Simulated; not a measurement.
# Simulated STM of Ta(210), part 3 of 4

Aim: Tersoff-Hamann images and vacuum spectra of Ta(210).

Plane-wave DFT, PBE-D3(BJ), built-in PAW (the session's first sound run).

So far, work function, upper face (eV): step 2 (relaxing the slab) 4.09; step 3 (band densities for the images) 4.09.

### Step 4. Another functional: hamiltonian.xc = "rpbe"

This step: plane-wave DFT, RPBE, built-in PAW; Tersoff-Hamann images, but for the change named below.

The geometry is kept and the functional is RPBE; other changes against the main runs: but for the change named below files and no dispersion term, which doesn't act on the electrons.

Input file input.yaml:

```yaml
crystal:
  lattice:
    - [3.31, 0.0, 0.0]
    - [0.0, 7.40138501, 0.0]
    - [0.0, 0.0, 25.8816620066]
  atoms:
    - { symbol: Ta, position: [0.5, 0.1, 0.3284178581] }
    - { symbol: Ta, position: [0.0, 0.8, 0.3570148817] }
    - { symbol: Ta, position: [0.5, 0.5, 0.3856119054] }
    - { symbol: Ta, position: [0.0, 0.2, 0.414208929] }
    - { symbol: Ta, position: [0.5, 0.8988853541, 0.4396197801] }
    - { symbol: Ta, position: [0.0, 0.6009791578, 0.4680047326] }
    - { symbol: Ta, position: [0.5, 0.2978865177, 0.4974640213] }
    - { symbol: Ta, position: [0.0, -0.0038723501, 0.5269484285] }
    - { symbol: Ta, position: [0.5, 0.698744792, 0.5546609496] }
    - { symbol: Ta, position: [0.0, 0.3953926741, 0.5813118515] }
    - { symbol: Ta, position: [0.5, 0.0887815719, 0.6112579908] }
    - { symbol: Ta, position: [0.0, 0.7897174427, 0.6378496604] }
    - { symbol: Ta, position: [0.5, 0.4955916838, 0.6574878318] }
kpoints:
  mp_grid: { grid: [18, 8, 1] }
hamiltonian:
  xc: rpbe
scf:
  occupations: { method: fermi_dirac, width: 0.05 }
  convergence: { dr2_threshold: 1.0e-09 }
  n_extra_bands: 26
efield:
  axis: 3
  dipole_correction: true
  ramp_position: 0.97
  ramp_width: 0.06
output:
  band_densities: [{ e_range: [-0.7, 0] }, { e_range: [0, 0.7] }]
  write_potential: true
  write_density: true
  volumetric_format: npy
```

Started as:

```
$ dft run input.yaml --threads 4 --pin off --max-ram 6144MiB --backend cpu --events-out ev --progress --plain --runs-dir out
```

Numbers of over 12 decimals in the logs are rounded to 6 here.

Output:

```text
[...]
Crystal: 13 atoms, lattice volume = 634.064 Å³
Basis set: ecut = 420 eV, 12517 PW (Γ)
Bands: 111, of which v1, the nominal top of the filled ones, is band 85 counted from 1 (84 counted from 0)
Symmetry: 2 space group operations
[...]
k-points: 50 of 144 (time reversal used)
[...]
SCF iter   1: F=—  HF=-129275.034179 eV  |F-HF|=—  |Δ(HF+E_count)|=         —  Δρ=6.27e-3  dr2=4.82e0  ethr=1.77e-3  p=-0.019 e·Å  D=-5.33e-3 V/Å  ΔV_dip=0.14 eV  dr2_dipole=3.40e-2  V_vac-E_F(+/−)=4.44/4.30 eV  ⟨swp⟩=9.8  Hψ=26781  notcnv=0  defer=287
[...]
SCF iter  11: F=-129274.868910 eV  HF=-129274.868910 eV  |F-HF|=1.16e-10  |Δ(HF+E_count)|=  9.31e-10  Δρ=1.50e-7  dr2=2.38e-10  ethr=1.00e-12  p=-0.015 e·Å  D=-4.15e-3 V/Å  ΔV_dip=0.11 eV  dr2_dipole=1.17e-12  V_vac-E_F(+/−)=3.96/3.85 eV  ⟨swp⟩=16.1  Hψ=22330  notcnv=0
SCF 1 converged in 11 iterations: F = -129274.868910 eV  dr2 = 2.38e-10
[...]
SCF converged after 11 iterations
Free energy (F): -129274.868910 eV
[...]
Internal energy: -129274.724521 eV  (E = F + TS)
E sigma→0 (E₀):  -129274.796716 eV
Entropy (-TS):   -0.144390 eV (-11.107 meV/atom)
Fermi energy:    4.626092 eV
Dipole field:    D = -0.004151 V/Å  (p = -0.014545 e·Å, saw-weighted, corrected)
Work function:   Φ+ = 3.9605 eV   Φ− = 3.8530 eV
[...]
--- Band table (eV; the first three rows and the last of 50) ---
  k-point 0: bands = [... 81 lower, 4.6219, 4.7332, 4.8538, 4.9149, 5.0099, 5.1116, 5.1593, 5.1942, ... 22 higher]
  k-point 1: bands = [... 81 lower, 4.6821, 4.7525, 4.9391, 4.9665, 5.0305, 5.1483, 5.1878, 5.2572, ... 22 higher]
  k-point 2: bands = [... 81 lower, 4.6955, 4.9947, 5.0962, 5.1347, 5.1613, 5.2293, 5.2795, 5.3603, ... 22 higher]
  k-point 49: bands = [... 81 lower, 4.1224, 4.3691, 4.3923, 4.4097, 4.5705, 4.6953, 5.1041, 5.3124, ... 22 higher]
--- Band densities, each state counted as filled ---
  window                                       electrons  max residual (eV)  cut levels
  e_range: [-0.7, 0]                           13.194444             5.0e-6           0
  e_range: [0, 0.7]                             9.055556             4.6e-4           0
```

The job ended after 78 s (4 threads of Intel Xeon 6975P-C (Granite Rapids), shared host; peak memory 4.2 GiB).

Numbers from this step:

```yaml
energy_at_zero_smearing: -129274.7967 eV
work_function_upper_face: 3.960 eV
work_function_lower_face: 3.853 eV
dipole_along_the_normal: -0.01455 e·Å
decay_constant_at_minus_0p7_v: 1.040 Å⁻¹
decay_constant_at_plus_0p7_v: 0.9654 Å⁻¹
step_between_the_vacuum_levels: 0.1074 eV
```

Tip height over the top atom over a1 and a2. Constant current at the density 1.781e-04 e/Å^3, sample bias -0.7 V.

Values in Å, 12 rows by 16 columns, each cell a mean:
```
3.27 3.27 3.27 3.27 3.28 3.28 3.29 3.29 3.29 3.29 3.29 3.28 3.28 3.27 3.27 3.27
3.40 3.40 3.40 3.40 3.41 3.41 3.41 3.41 3.41 3.41 3.41 3.41 3.41 3.40 3.40 3.40
3.54 3.54 3.53 3.53 3.53 3.52 3.52 3.51 3.51 3.52 3.52 3.52 3.53 3.53 3.53 3.54
3.65 3.65 3.64 3.64 3.63 3.62 3.61 3.60 3.60 3.61 3.61 3.62 3.63 3.64 3.65 3.65
3.72 3.72 3.72 3.71 3.70 3.69 3.68 3.67 3.67 3.68 3.68 3.69 3.70 3.71 3.72 3.72
3.74 3.74 3.73 3.73 3.72 3.71 3.70 3.70 3.70 3.70 3.70 3.71 3.72 3.73 3.73 3.74
3.68 3.68 3.68 3.68 3.67 3.67 3.66 3.66 3.66 3.66 3.66 3.67 3.67 3.68 3.68 3.68
3.56 3.56 3.56 3.56 3.56 3.56 3.55 3.55 3.55 3.55 3.55 3.56 3.56 3.56 3.56 3.56
3.39 3.39 3.39 3.39 3.39 3.39 3.39 3.39 3.39 3.39 3.39 3.39 3.39 3.39 3.39 3.39
3.22 3.22 3.22 3.22 3.22 3.22 3.22 3.22 3.22 3.22 3.22 3.22 3.22 3.22 3.22 3.22
3.13 3.13 3.14 3.14 3.14 3.14 3.14 3.14 3.14 3.14 3.14 3.14 3.14 3.14 3.13 3.13
3.16 3.16 3.16 3.17 3.17 3.17 3.18 3.18 3.18 3.18 3.18 3.17 3.17 3.17 3.16 3.16
```
Columns: a1 from 0 to 0.958; rows upwards: a2 from 0 to 0.96.

Tip height over the top atom over a1 and a2. Constant current at the density 2.453e-04 e/Å^3, sample bias +0.7 V.

Ten even steps from '_' (2.85 Å) to '@' (3.86 Å):
```
................................................
::::::::::::::::::::::::::::::::::::::::::::::::
------------------------------------------------
================================================
**********************++++++********************
######################******####################
%%%%%%%%%%%%%%%%##################%%%%%%%%%%%%%%
%%%%%%%%%%%%%%%%%%%%%%%%%%%%%%%%%%%%%%%%%%%%%%%%
@@@@@@@@@@@@@@@@@@@@@@@@@@@@@@@@@@@@@@@@@@@@@@@@
@@@@@@@@@@@@@@@@@@@@@@@@@@@@@@@@@@@@@@@@@@@@@@@@
@@@@@@@@@@@@@@@@@@@@@@@@@@@@@@@@@@@@@@@@@@@@@@@@
@@@@@@@@@@@@@@@@@@@@@@@@@@@@@@@@@@@@@@@@@@@@@@@@
@@@@@@@@@@@@@@@@@@@@@@@@@@@@@@@@@@@@@@@@@@@@@@@@
@@@@@@@@%%%%%%%%%%%%%%%%%%%%%%%%%%%%%%%%%%@@@@@@
%%%%%%%%%%%%%%%%%%##############%%%%%%%%%%%%%%%%
##############**********************############
++++++++++++++++++++++++++++++++++++++++++++++++
================================================
::::::::::::::::::::::::::::::::::::::::::::::::
................................................
________________________________________________
________________________________________________
________________________________________________
________________________________________________
................................................
```
Columns: a1 from 0 to 0.958; rows upwards: a2 from 0 to 0.96.

The work function comes to 3.96 eV, -0.13 eV from the first level.

### Step 5. Another functional: hamiltonian.xc = "lda"

This step: plane-wave DFT, LDA, built-in PAW; Tersoff-Hamann images, but for the change named below.

The geometry is kept and the functional is LDA; other changes against the main runs: but for the change named below files and no dispersion term, which doesn't act on the electrons.

input.yaml: that of step 4 with these lines changed.

```diff
@@ -22,3 +22,3 @@
 hamiltonian:
-  xc: rpbe
+  xc: lda
 scf:
```

Output:

```text
[...]
Crystal: 13 atoms, lattice volume = 634.064 Å³
Basis set: ecut = 420 eV, 12517 PW (Γ)
Bands: 111, of which v1, the nominal top of the filled ones, is band 85 counted from 1 (84 counted from 0)
Symmetry: 2 space group operations
[...]
k-points: 50 of 144 (time reversal used)
[...]
SCF iter   1: F=—  HF=-125864.650851 eV  |F-HF|=—  |Δ(HF+E_count)|=         —  Δρ=7.08e-3  dr2=5.36e0  ethr=1.77e-3  p=-0.019 e·Å  D=-5.33e-3 V/Å  ΔV_dip=0.14 eV  dr2_dipole=3.26e-2  V_vac-E_F(+/−)=4.89/4.75 eV  ⟨swp⟩=9.9  Hψ=26843  notcnv=0  defer=303
[...]
SCF iter  11: F=-125864.427376 eV  HF=-125864.427376 eV  |F-HF|=1.46e-11  |Δ(HF+E_count)|=  4.80e-10  Δρ=1.35e-7  dr2=3.25e-10  ethr=1.00e-12  p=-0.014 e·Å  D=-3.91e-3 V/Å  ΔV_dip=0.10 eV  dr2_dipole=1.59e-11  V_vac-E_F(+/−)=4.34/4.24 eV  ⟨swp⟩=16.1  Hψ=21846  notcnv=0
SCF 1 converged in 11 iterations: F = -125864.427376 eV  dr2 = 3.25e-10
[...]
SCF converged after 11 iterations
Free energy (F): -125864.427376 eV
[...]
Internal energy: -125864.284280 eV  (E = F + TS)
E sigma→0 (E₀):  -125864.355828 eV
Entropy (-TS):   -0.143097 eV (-11.007 meV/atom)
Fermi energy:    4.221995 eV
Dipole field:    D = -0.003910 V/Å  (p = -0.013701 e·Å, saw-weighted, corrected)
Work function:   Φ+ = 4.3414 eV   Φ− = 4.2402 eV
[...]
--- Band table (eV; the first three rows and the last of 50) ---
  k-point 0: bands = [... 81 lower, 4.1839, 4.3241, 4.4340, 4.4734, 4.5972, 4.6916, 4.7028, 4.7424, ... 22 higher]
  k-point 1: bands = [... 81 lower, 4.2775, 4.3046, 4.4983, 4.5468, 4.6209, 4.6889, 4.7777, 4.8099, ... 22 higher]
  k-point 2: bands = [... 81 lower, 4.2460, 4.5459, 4.6636, 4.6912, 4.7435, 4.7956, 4.8264, 4.9497, ... 22 higher]
  k-point 49: bands = [... 81 lower, 3.7702, 3.9755, 4.0103, 4.0555, 4.1927, 4.3114, 4.7760, 4.9077, ... 22 higher]
--- Band densities, each state counted as filled ---
  window                                       electrons  max residual (eV)  cut levels
  e_range: [-0.7, 0]                           13.111111             4.0e-6           0
  e_range: [0, 0.7]                             9.486111             3.0e-4           0
```

Wall time 88 s (4 threads); peak memory 4.1 GiB.

Numbers from this step:

```yaml
energy_at_zero_smearing: -125864.3558 eV
work_function_upper_face: 4.341 eV
work_function_lower_face: 4.240 eV
dipole_along_the_normal: -0.01370 e·Å
decay_constant_at_minus_0p7_v: 1.112 Å⁻¹
decay_constant_at_plus_0p7_v: 1.048 Å⁻¹
step_between_the_vacuum_levels: 0.1012 eV
```

Tip height over the top atom over a1 and a2. Constant current at the density 1.524e-04 e/Å^3, sample bias -0.7 V.

Values in Å, 12 rows by 16 columns, each cell a mean:
```
3.28 3.28 3.28 3.28 3.28 3.28 3.29 3.29 3.29 3.29 3.29 3.28 3.28 3.28 3.28 3.28
3.41 3.41 3.41 3.41 3.41 3.41 3.40 3.40 3.40 3.40 3.40 3.41 3.41 3.41 3.41 3.41
3.54 3.53 3.53 3.53 3.52 3.52 3.51 3.51 3.51 3.51 3.52 3.52 3.52 3.53 3.53 3.53
3.64 3.64 3.63 3.63 3.62 3.61 3.61 3.60 3.60 3.60 3.61 3.62 3.62 3.63 3.64 3.64
3.71 3.71 3.70 3.70 3.69 3.68 3.67 3.67 3.67 3.67 3.68 3.68 3.69 3.70 3.71 3.71
3.72 3.72 3.72 3.71 3.71 3.70 3.70 3.69 3.69 3.70 3.70 3.70 3.71 3.72 3.72 3.72
3.67 3.67 3.67 3.67 3.67 3.66 3.66 3.66 3.66 3.66 3.66 3.66 3.67 3.67 3.67 3.67
3.56 3.56 3.56 3.56 3.56 3.56 3.56 3.56 3.56 3.56 3.56 3.56 3.56 3.56 3.56 3.56
3.39 3.39 3.39 3.39 3.39 3.40 3.40 3.40 3.40 3.40 3.40 3.40 3.39 3.39 3.39 3.39
3.23 3.23 3.23 3.23 3.23 3.23 3.23 3.23 3.23 3.23 3.23 3.23 3.23 3.23 3.23 3.23
3.15 3.15 3.15 3.15 3.15 3.15 3.15 3.15 3.15 3.15 3.15 3.15 3.15 3.15 3.15 3.15
3.17 3.17 3.17 3.18 3.18 3.18 3.18 3.18 3.18 3.18 3.18 3.18 3.18 3.18 3.17 3.17
```
Columns: a1 from 0 to 0.958; rows upwards: a2 from 0 to 0.96.

Tip height over the top atom over a1 and a2. Constant current at the density 2.219e-04 e/Å^3, sample bias +0.7 V.

Ten even steps from '_' (2.91 Å) to '@' (3.83 Å):
```
................................................
::::::::::::::::::::::::::::::::::::::::::::::::
------------------------------------------------
================================================
******++++++++++++++++++++++++++++++++++++++****
##########******************************########
%%%%%%%%##################################%%%%%%
%%%%%%%%%%%%%%%%%%%%%%%%%%%%%%%%%%%%%%%%%%%%%%%%
@@@@@@@@@@@@@@@@@@@@@@@@@@@@@@@@@@@@@@@@@@@@@@@@
@@@@@@@@@@@@@@@@@@@@@@@@@@@@@@@@@@@@@@@@@@@@@@@@
@@@@@@@@@@@@@@@@@@@@@@@@@@@@@@@@@@@@@@@@@@@@@@@@
@@@@@@@@@@@@@@@@@@@@@@@@@@@@@@@@@@@@@@@@@@@@@@@@
@@@@@@@@@@@@@@@@@@@@@@@@@@@@@@@@@@@@@@@@@@@@@@@@
@@@@@@@@@@@@%%%%%%%%%%%%%%%%%%%%%%%%%%@@@@@@@@@@
%%%%%%%%%%%%%%%%%%%%##########%%%%%%%%%%%%%%%%%%
##################**************################
******++++++++++++++++++++++++++++++++++++++****
================================================
::::::::::::::::::::::::::::::::::::::::::::::::
................................................
________________________________________________
________________________________________________
________________________________________________
________________________________________________
................................................
```
Columns: a1 from 0 to 0.958; rows upwards: a2 from 0 to 0.96.

The work function comes to 4.34 eV, +0.25 eV from the first level.

[end of part 3 of 4]

[Logs are printed without paths, hosts, clocks, repeated set-up lines and the standing remarks that a program may print on its own settings, such as how far it seeks lower states.]

[Hosts, paths, dates, database ids (printed as entryN), source tags and the programs' standing remarks are cut or masked in the printed files.]
